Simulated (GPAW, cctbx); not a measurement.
# NaCl under hydrostatic strain (PBE): the mean inner potential

Strain changes the phase that electron holography measures. Question: does V₀ of NaCl scale with the atom density n, as it must for free atoms?

NaCl (Fm-3m, 8 atoms in the cube) is run at 7 fixed lattice constants; settings at the smallest: PBE, 600 eV, 7×7×7 k-points, Fermi–Dirac width 0.02 eV. All densities: GPAW, PBE, all-electron density rebuilt from PAW, static atoms, no spin–orbit coupling; “free” means superposed spherical PBE atoms. V₀ of the crystal comes from an unrelaxed slab of 16 atoms, normal [001] (PBE, 500 eV, 3×3×1 k-points, Fermi–Dirac width 0.02 eV).

```csv
a (Å),n (atoms per 100 Å³),V₀ free (V),V₀ crystal (V)
5.4720,4.883,11.23,8.42
5.6316,4.479,10.30,7.73
5.7000,4.320,9.94,7.46
5.7741,4.156,9.56,7.17
5.8482,4.000,9.20,6.88
5.9280,3.840,8.84,6.61
```

**Problem.** Fit V₀ of the crystal against n and predict it at a = 5.5575 Å.

Take x = n − 4.3. Least squares by hand for V₀ = A + B·x, n = 6: Σx = -0.1220, Σy = 44.270, Σx² = 0.69467, Σxy = 0.305. B = (nΣxy − ΣxΣy)/(nΣx² − (Σx)²) = 1.741, A = (Σy − BΣx)/n = 7.414. Residuals: -0.01, 0.00, +0.01, +0.01, -0.01, 0.00 V.

At x = 0.361 the line gives 8.04 V.

The withheld run gives 8.04 V: the line misses by 0.00 V, on a range of 1.81 V across the series. Its full row: a (Å) 5.5575, n (atoms per 100 Å³) 4.661, V₀ free (V) 10.72, V₀ crystal (V) 8.04.

Free atoms give V₀ ∝ n exactly (2.301 V per unit of n). The crystal follows n^1.01, close to proportion. Bonding and surfaces lower V₀ by 25 % at the largest cell and 25 % at the smallest. The slab's surface dipoles are part of these values.

Wall times in the study that this comes from, which may hold more runs than are used here (NaCl), on shared hosts:

| program | run | level | atoms | k-mesh | cutoff | hardware | runs | wall time |
| --- | --- | --- | --- | --- | --- | --- | --- | --- |
| GPAW | SCF and density | PBE | 2 | 7×7×7 | 600 eV | 4 MPI ranks of Arm Neoverse N1 | 7 | 8.1 to 13 s each |
| cctbx | structure factors | – | – | – | – | 1 thread of Arm Neoverse N1 | 7 | 0.43 to 0.66 s each |
| GPAW | slab of the crystal | PBE | – | 3×3×1 | 500 eV | 4 MPI ranks of Arm Neoverse N1 | 7 | 55 to 68 s each |

Each time is that of one step. Some steps read the files of earlier runs, which need not all be listed here.

[Logs are printed without paths, hosts, clocks, repeated set-up lines and the standing remarks that a program may print on its own settings, such as how far it seeks lower states.]
